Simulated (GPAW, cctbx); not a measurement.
# How far are the atoms of ZnSnPb2 from free atoms?

Question: by how much does bonding change the X-ray structure factors of ZnSnPb2, how firmly does DFT give the change, and what does a routine refinement make of it?

The cell comes from substitution in a known structure type and wasn't matched to any measured phase. All numbers below are calculated.

## Step 1: Find the equilibrium geometry

The density hangs on the geometry, so cell and atoms are relaxed first, with the symmetry held. The cutoff is set higher than for the density because stress converges slowly with plane waves.

Settings: GPAW 26.7.0, PBE, 570 eV, 5×5×2 k-points (along the axes of the calculation cell), Fermi–Dirac width 0.1 eV, BFGS to 0.03 eV/Å.

```text
cell
1.0
     4.319000000    0.000000000    0.000000000
     0.000000000    4.319000000    0.000000000
     0.000000000    0.000000000   10.725000000
Pb Sn Zn
4 2 2
Direct
0.500000000 0.000000000 0.677900000
0.000000000 0.500000000 0.322100000
0.000000000 0.000000000 0.000000000
0.500000000 0.500000000 0.000000000
0.500000000 0.000000000 0.239900000
0.000000000 0.500000000 0.760100000
0.000000000 0.000000000 0.500000000
0.500000000 0.500000000 0.500000000
```

```console
$ OMP_NUM_THREADS=1 mpirun -n 4 gpaw python run.py > gpaw.log
```

```text
BFGS:    0      -23.902998        1.249427
BFGS:    1      -23.959405        1.189510
BFGS:    2      -24.317472        0.712710
BFGS:    3      -24.494798        0.291967
...
BFGS:   23      -25.014289        0.083604
BFGS:   24      -25.018897        0.043963
BFGS:   25      -25.023237        0.027564
cell  4.8948 4.8948 8.9704  90.00 90.00 90.00
volume 214.925 A^3, largest force 0.033 eV/A, largest stress 0.15 GPa
```

The cell moved far, while the k-mesh and basis were chosen for the start, so the final shape may be somewhat biased.

After 25 steps the volume has changed by +7.4 % and the energy by -1.120 eV; the largest stress left is 0.15 GPa. It took 22 min on 4 cores of Arm Neoverse V1 (shared host), peak memory 1.8 GiB.

Relaxed structure: P4/nmm (no. 129, origin choice 1), a = 4.8948 Å, b = 4.8948 Å, c = 8.9704 Å, α = 90.00°, β = 90.00°, γ = 90.00°.

| atom | mult. | x | y | z |
| --- | --- | --- | --- | --- |
| Pb1 | 2 | 1/2 | 0 | 0.7194 |
| Pb2 | 2 | 0 | 0 | 0 |
| Sn1 | 2 | 1/2 | 0 | 0.2960 |
| Zn1 | 2 | 0 | 0 | 1/2 |

## Step 2: Density and charge transfer

X-rays see the whole electron density, so the PAW density is rebuilt with its core regions. Subtracting spherical free atoms from the same code cancels the cores and leaves the deformation density Δρ, the part due to bonding.

Settings: PBE, 450 eV, 5×5×3 k-points (along the axes of the calculation cell), Fermi–Dirac width 0.1 eV; primitive cell of 8 atoms.

```console
$ OMP_NUM_THREADS=1 mpirun -n 4 gpaw python run.py > gpaw.log
```

```text
|iter:   1|       0s |  -25.004471 | +0.41 |       |
|iter:   2|       2s |  -24.998890 | -1.15 | -1.67 |
|iter:   3|       4s |  -24.895314 | -1.51 | -1.73 |
...
|iter:  12|      21s |  -24.817331c| -6.28 | -5.29c|
|iter:  13|      23s |  -24.817331c| -7.27 | -5.91c|
|iter:  14|      24s |  -24.817331c| -7.88c| -6.33c|
```

```text
grid (48, 48, 90)  electrons 488.000  moved by bonding 0.801 e
deformation density beyond 0.5 A of the nuclei: max 0.020, min -0.043 e/A^3
atom        x       y       z   Voronoi charge  moment
Pb1    0.5000  0.0000  0.7194      0.014       0.00
Pb2    0.0000  0.5000  0.2806      0.014       0.00
Pb3    0.0000  0.0000  0.0000      0.017       0.00
Pb4    0.5000  0.5000  0.0000      0.017       0.00
Sn5    0.5000  0.0000  0.2960     -0.045       0.00
Sn6    0.0000  0.5000  0.7040     -0.045       0.00
Zn7    0.0000  0.0000  0.5000      0.014       0.00
Zn8    0.5000  0.5000  0.5000      0.014       0.00
mean inner potential of superposed free atoms 19.149 V
total magnetic moment 0.000 muB
```

Deformation density in a plane through the shortest contact of the Sn atom at the origin, in 0.01 e/Å³ (clipped at ±99); x from -1.6 to 4.7 Å, y from 2.4 down to -2.4 Å:

```text
 -3  -4  -4  -4  -1   1   0  -1  -2   0   0  -2  -1   0   0   0
  0  -2  -2   0   1   1   0  -1  -1  -2  -1   0   0   0   0   0
  0   1   2   2   1   0   0   0   0   0   1   1   1   0   0   0
  0   1   1   1   0  -1   0   0   1   1   1   0   0   0   0   0
  0   0   0  -2  -2  -3  -1   0   1   0  -3  -4  -3  -1   0   0
  0   0  -2  -1   .  -1  -2   1   1  -2  -4   .  -3  -3   0   1
  1   0  -1   .   .   0  -2   1   2  -2  -4   .   .  -4   0   1
  1   0  -1  -1   .  -1  -1   1   2  -2  -4   .  -4  -3   0   1
  1   0   0  -1  -1  -2   0   1   1   0  -3  -4  -3  -1   1   0
  0   0   0   0   0   0   0   0   0   0   0   1   1   1   1   0
  0   0   0   1   1   1   0   0   0   0   1   2   2   1   0   0
  0   0   0   0   0   0   0   0   0   0   0   0  -1  -2  -3  -2
  0   0   0   0   0  -1  -1  -1   0   0   0  -1  -1   0  -1  -3
```

Atoms in or within 0.15 Å of the plane: Sn (0.0, 0.0), Zn (3.1, 0.0) Å. Dots mark points within about 0.45 Å of a nucleus; large values next to them are atomic features.

Sn gains most (-0.04 e) and Pb loses most (+0.02 e), in averages over each element's sites, which isn't the order of electronegativity: valence and coordination count too, and Voronoi cells cut space at the midplane whatever the atoms' sizes. Along the shortest contact from the Sn atom at the map's origin, Sn–Zn at 3.06 Å, Δρ is +0.02 e/Å³ at the midpoint: little piles up between the atoms, as is usual in a metallic crystal, which this run finds. At the midpoints of other shortest contacts it is +0.01 (Pb–Zn, 3.14 Å) e/Å³. Point values carry grid noise of about 0.01 e/Å³. The run needed 14 iterations, 34 s.

## Step 3: From the density to structure factors

The Fourier components of Δρ, added to those of the free atoms, give the static X-ray structure factors; the Mott–Bethe relation turns them into the Fourier components V of the potential that fast electrons feel.

```text
static structure factors of the conventional cell: F in electrons, V (Mott-Bethe) in volts
   h  k  l      d  |F| table  |F| free   |F| DFT   change   |V| free  |V| DFT  change %
   0  0  1  8.9704    43.893    43.774    43.814    0.040     0.685    0.616    -10.1
   0  0  2  4.4852    10.250    10.249    10.371    0.122     0.661    0.609     -7.9
   1  0  1  4.2967    62.905    62.730    62.685   -0.045     0.942    0.960      1.9
   1  1  0  3.4611    34.655    34.691    34.812    0.121     1.356    1.325     -2.3
   1  0  2  3.3069     7.947     7.893     7.889   -0.004     0.231    0.230     -0.4
   1  1  1  3.2291   147.117   147.032   147.065    0.033     3.735    3.727     -0.2
   0  0  3  2.9901   236.689   236.628   236.659    0.030     6.298    6.292     -0.1
   1  1  2  2.7401   392.609   392.380   392.032   -0.348    10.794   10.850      0.5
   1  0  3  2.5517    64.634    64.584    64.580   -0.004     1.132    1.132      0.0
   2  0  0  2.4474   405.086   404.806   404.309   -0.497    10.627   10.691      0.6
   2  0  1  2.3611    40.664    40.808    40.966    0.158     0.400    0.381     -4.7
   1  1  3  2.2627    44.951    44.754    44.510   -0.244     1.845    1.872      1.4
   0  0  4  2.2426   310.949   310.655   310.275   -0.380     7.672    7.712      0.5
   2  0  2  2.1484     8.398     8.612     8.727    0.115     0.313    0.301     -3.6
```

The largest X-ray change is -0.50 e on 200, 0.1 % of |F|. For electrons V goes as (Z − F)/g², so a change of F counts against Z − F, which is small at low angle and wherever the atoms' terms cancel: |V| of 001 moves by -10.1 % (0.69 to 0.62 V) against +0.1 % in |F|. The last three rows still change by up to 0.38 e; the table stops while the angles are still low. The tabulated Hartree–Fock atoms differ from the free DFT atoms by up to 0.29 e, so the choice of reference atom matters too.

## Step 4: How cheap can the run be?

Cutoff and k-mesh: one is changed at a time, to find what the result needs.

```csv
run,ΔF 200 (e),ΔF 112 (e),ΔF 113 (e),q(Sn) (e),moved (e),time
450 eV 5×5×3,-0.497,-0.348,-0.244,-0.045,0.801,34 s
250 eV 5×5×3,-0.517,-0.373,-0.251,-0.044,1.198,18 s
350 eV 5×5×3,-0.506,-0.358,-0.245,-0.044,0.839,28 s
750 eV 5×5×3,-0.496,-0.346,-0.243,-0.046,0.817,59 s
450 eV 2×2×1,-0.421,-0.301,-0.158,-0.055,0.795,16 s
450 eV 3×3×2,-0.433,-0.375,-0.214,-0.049,0.801,21 s
```

Within 0.01 e of the base on all three: 750 eV 5×5×3. The largest error, 0.086 e, comes with 450 eV 2×2×1. The moved charge is off by up to 50 % among these runs. Times are from shared hosts.

## Step 5: Refining ordinary atoms against data with bonding

Routine crystallography fits spherical atoms. To see the bias, intensities are simulated from tabulated atoms plus the DFT change ΔF, so that bonding alone can misfit (13892 reflections of the full sphere, merged to the counts below, to 0.4 Å, 1 % proportional noise plus counting noise, assumed isotropic U as listed, Δρ smeared by the mean U) and refined with cctbx over different ranges.

```csv
range,data,R1,GooF,U Pb1 (true 0.0051),U Pb2 (true 0.0051),U Sn1 (true 0.0062),U Zn1 (true 0.0075),largest shift (Å),"Δρ max, min (e/Å³)"
all data,1078,0.0047,0.93,0.0051,0.0051,0.0062,0.0075,0.0002,"1.19, -0.94"
"low resolution, d > 0.84",140,0.0034,0.94,0.0051,0.0051,0.0062,0.0075,0.0001,"0.21, -0.34"
"high order, d < 0.75",888,0.0054,0.92,0.0051,0.0051,0.0062,0.0075,0.0001,"1.15, -0.67"
"occupancies free, d > 0.7",225,0.0033,0.95,0.0051,0.0051,0.0062,0.0073,0.0002,"0.46, -0.44"
```

With all data GooF is 0.93, so at this noise the bonding hardly shows; the top residual peak lies 1.16 Å from Pb and 2.80 Å from Pb. No U is off by more than 3 s.u. at low resolution. With Pb1 held at 1 and the scale free, the other occupancies refine to Pb2 1.000(0.001), Sn1 0.999(0.001) and Zn1 0.997(0.002), within three s.u. of full.

## Step 6: Answer

Bonding moves 0.80 e in the primitive cell of ZnSnPb2 and changes the structure factors of the conventional cell in the table above by at most 0.50 e (200, 0.1 %), and among reflections above 2 % of the strongest by up to 1.3 % (202). The shortest bond, Sn–Zn, has Δρ = +0.02 e/Å³ at its midpoint, with no localised bond charge. Within 0.01 e of the base on all three: 750 eV 5×5×3. The largest error, 0.086 e, comes with 450 eV 2×2×1. The moved charge is off by up to 50 % among these runs. With all data GooF is 0.93, so at this noise the bonding hardly shows. Limits: static density, frozen cores, no spin–orbit coupling.

[Outputs are excerpts: Python notices, other lines and further rows are left out; steps that failed or that the build refused (PBEsol, TPSS) are not shown.]

[Logs are printed without paths, hosts, clocks, repeated set-up lines and the standing remarks that a program may print on its own settings, such as how far it seeks lower states.]
